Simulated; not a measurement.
# Vibrations of species on Ge(100)-2x1 dimers, part 3 of 3

Aim: bond lengths and vibrational modes of species bound on Ge(100)-2x1 dimers.

DFT PBE, scalar-relativistic, plane waves, PAW; PAW set soft_1.

So far. Step 4 (Modes of the chosen sites: H on both atoms of the dimer): The highest mode of the block lies at 1981.0 cm⁻¹; the acoustic sum rule moved it by 0.0 cm⁻¹. Step 5 (Relaxation in the fixed cell: H and NH2 on one dimer): The largest force component left on a free atom is 2.2 meV/Å.

**6. Force constants among chosen sites: H and NH2 on one dimer**

Only 8 sites are displaced (4 Ge, 3 H and 1 N), with their periodic images, and all others stay at rest. This gives the modes that are localised on these sites for less work than the whole matrix.

The input, input.yaml:

```yaml
crystal:
  lattice:
    - [8.1468058405, 0.0, 0.0]
    - [0.0, 4.0734029202, 0.0]
    - [0.0, 0.0, 46.7126953305]
  atoms:
    - { symbol: Ge, position: [0.0, 0.0, 0.1810795825] }
    - { symbol: Ge, position: [0.5, 0.0, 0.1810795825] }
    - { symbol: Ge, position: [0.25, 0.0, 0.2119098542] }
    - { symbol: Ge, position: [0.75, 0.0, 0.2119098542] }
    - { symbol: Ge, position: [0.2466084189, 0.5, 0.2424673057] }
    - { symbol: Ge, position: [0.7536388363, 0.5, 0.2424658276] }
    - { symbol: Ge, position: [-1.34545e-05, 0.5, 0.2749361312] }
    - { symbol: Ge, position: [0.5001782578, 0.5, 0.2713873073] }
    - { symbol: Ge, position: [-0.0001946516, 0.0, 0.3066605146] }
    - { symbol: Ge, position: [0.4980980981, 0.0, 0.3010852328] }
    - { symbol: Ge, position: [0.2634290282, 0.0, 0.3349930628] }
    - { symbol: Ge, position: [0.7347479641, 0.0, 0.3346711327] }
    - { symbol: Ge, position: [0.3439375976, 0.5, 0.3620498127] }
    - { symbol: Ge, position: [0.6561383012, 0.5, 0.3622670408] }
    - { symbol: H, position: [0.0, 0.314242, 0.1616972889] }
    - { symbol: H, position: [0.0, 0.685758, 0.1616972889] }
    - { symbol: H, position: [0.5, 0.314242, 0.1616972889] }
    - { symbol: H, position: [0.5, 0.685758, 0.1616972889] }
    - { symbol: H, position: [0.2785338515, 0.5, 0.3933688508] }
    - { symbol: "N", position: [0.7280823428, 0.5, 0.4006958721] }
    - { symbol: H, position: [0.7978096617, 0.7009151135, 0.4054254146] }
    - { symbol: H, position: [0.7978096617, 0.2990848865, 0.4054254146] }
  periodic: [true, true, false]
kpoints:
  mp_grid: { grid: [4, 8, 1] }
hamiltonian:
  xc: pbe
  pseudopotentials: { kind: paw, paw: { folder: soft_1 } }
scf:
  occupations: { method: gaussian, width: 0.03 }
output:
  eigenvalues: true
phonons:
  method: fd
  supercell: [1, 1, 1]
  displaced_sites: [10, 11, 12, 13, 18, 19, 20, 21]
  rigid_motions: translations
```

The run is started by

```bash
dft run input.yaml --threads 8 --pin off --max-ram 20480MiB --backend cpu --events-out ev --progress --plain --runs-dir out
```

Numbers of over 12 decimals in the logs are rounded to 6 here.

What it wrote:

```text
[...]
Crystal: 22 atoms, lattice volume = 1550.171 Å³
Basis set: ecut = 420 eV, 30295 PW (Γ), exchange–correlation on 120×60×640 points (8 copies of the dense FFT grid, shifted against one another)
Bands: 126, of which v1, the nominal top of the filled ones, is band 104 counted from 1 (103 counted from 0)
Symmetry: 2 space group operations
k-points: 15 of 32 (time reversal used)
[...]
k-point 14: bands = [... 100 lower, -6.4736, -6.3892, -6.2642, -5.8719, -2.9047, -2.7069, -2.5073, -2.4230, ... 18 higher]
  ° read free of the cell's end (the report's vacuum.weakly_bound_levels)
[...]
transpose residual: 4.9e-4 eV/Å²
[...]
unstable modes among the named sites: 1
[...]
zero-point energy: 0.971143 eV/cell   skipped modes (ω ≤ 0): 1, of them read as no rigid motion or as one in doubt: 1 (1.000e0 modes/cell left out, lowest -323.31 cm⁻¹)
[...]
[key lines of the parts left out:]
SCF converged after 18 iterations
Free energy (F): -60623.573657 eV
Fermi energy:    -4.304968 eV
```

Run time: 47 min. Hardware: 8 threads of Arm Neoverse N1, shared host; peak memory 8.1 GiB.

The other atoms of the cell are at rest; shares are of the kinetic energy, a minus sign marks an imaginary mode, and where like sites share a mode the one named is one choice of several. Modes of the displaced sites:

```
mode  frequency (cm⁻¹)  share of Ge (%)  share of H (%)  share of N (%)  site with the largest share  its share (%)
   1            -323.3                0              92               8                          H22             46
   2              48.6               97               1               3                         Ge14             31
   3              63.5               72               4              24                         Ge14             33
   4              66.0               97               1               3                         Ge13             31
   5              94.0               90               1               8                         Ge14             44
   6             106.7               78               5              17                         Ge13             45
   7             110.4                7              25              68                          N20             68
   8             130.9               50               9              41                          N20             41
   9             187.9               99               0               1                         Ge11             83
  10             191.1              100               0               0                         Ge12             82
  11             207.3               92               3               6                         Ge12             42
  12             243.0               98               1               2                         Ge11             45
  13             252.6               98               1               1                         Ge14             32
  14             258.0               99               1               0                         Ge11             40
  15             269.0               98               1               0                         Ge14             37
  16             513.3                2              93               4                          H19             92
  17             524.9                2              98               0                          H19             98
  18             531.3                8              40              52                          N20             52
  19             638.7               11              56              33                          N20             33
  20             803.4                1              89              10                          H22             44
  21            1526.4                0              92               8                          H21             46
  22            1967.8                1              99               0                          H19             99
  23            3420.1                0              96               4                          H21             48
  24            3510.8                0              92               8                          H21             46
```

The same force constants with another mass on the added atoms, against the natural mean mass; listed are the real modes with at least half of their motion on these atoms, followed through small steps of mass, less those that pass through avoided crossings, where the squared overlap of new and old mass-weighted patterns is under 0.8. Modes after a change of mass:

| substitution | mode | frequency (cm⁻¹) | after (cm⁻¹) | ratio |
| --- | --- | --- | --- | --- |
| D for H | 16 | 513.3 | 369.8 | 1.388 |
| D for H | 17 | 524.9 | 375.6 | 1.397 |
| D for H | 20 | 803.4 | 597.3 | 1.345 |
| D for H | 21 | 1526.4 | 1123.9 | 1.358 |
| D for H | 22 | 1967.8 | 1401.4 | 1.404 |
| D for H | 23 | 3420.1 | 2471.7 | 1.384 |
| D for H | 24 | 3510.8 | 2586.2 | 1.357 |
| 15N | 7 | 110.4 | 107.9 | 1.024 |
| 15N | 18 | 531.3 | 522.5 | 1.017 |

The highest mode of the block lies at 3510.8 cm⁻¹; the acoustic sum rule moved it by 0.0 cm⁻¹. The block has 1 imaginary mode, 323i cm⁻¹, so this structure is not a minimum.

**7. The series together**

The members are set side by side.

The anchoring bond is the shortest distance from the first added atom to the slab, and like atoms elsewhere in the cell can differ; degenerate modes stand as often as they occur. The species side by side:

```
                     species  coverage (monolayer)  anchoring bond  its length (Å)  highest level (cm⁻¹)  second (cm⁻¹)  third (cm⁻¹)
H on both atoms of the dimer                     1            H-Ge           1.556                  1981           1966           535
      H and NH2 on one dimer                     1            H-Ge           1.557                  3511           3420          1968
```

**8. Results**

```json
{"highest mode of the block of 6 sites, H on both atoms of the dimer": "1981.0 cm⁻¹", "highest mode of the block of 8 sites, H and NH2 on one dimer": "3510.8 cm⁻¹"}
```

What this shows: The block has imaginary modes with H and NH2 on one dimer: the structure there is a saddle held by symmetry, a lower one exists, and its modes can differ widely from these. With H on both atoms of the dimer the highest mode of the block lies at 1981 cm⁻¹, 99 % on H. With H and NH2 on one dimer the highest mode of the block lies at 3511 cm⁻¹, 92 % on H. With all atoms beyond the displaced ones at rest, modes that spread into the slab are only rough; stretches of light atoms, well above the modes of the substrate atoms, are the least affected. Periodic images of the cell move in phase at the zone centre; where a cell holds several like groups, their modes come as in-phase and out-of-phase combinations. The H atoms on the back face are held at typed positions, closer to each other than they would relax to, which bears on the gap of the slab more than on the modes of the front face. Modes of hydrogen are strongly anharmonic, so measured lines can lie well away from these harmonic values. These are harmonic frequencies at zero temperature: anharmonic shifts, linewidths and thermal expansion are left out.

[Logs are printed without paths, hosts, clocks, repeated set-up lines and the standing remarks that a program may print on its own settings, such as how far it seeks lower states.]

[Hosts, paths, dates, database ids (printed as entryN), source tags and the programs' standing remarks are cut or masked in the printed files.]
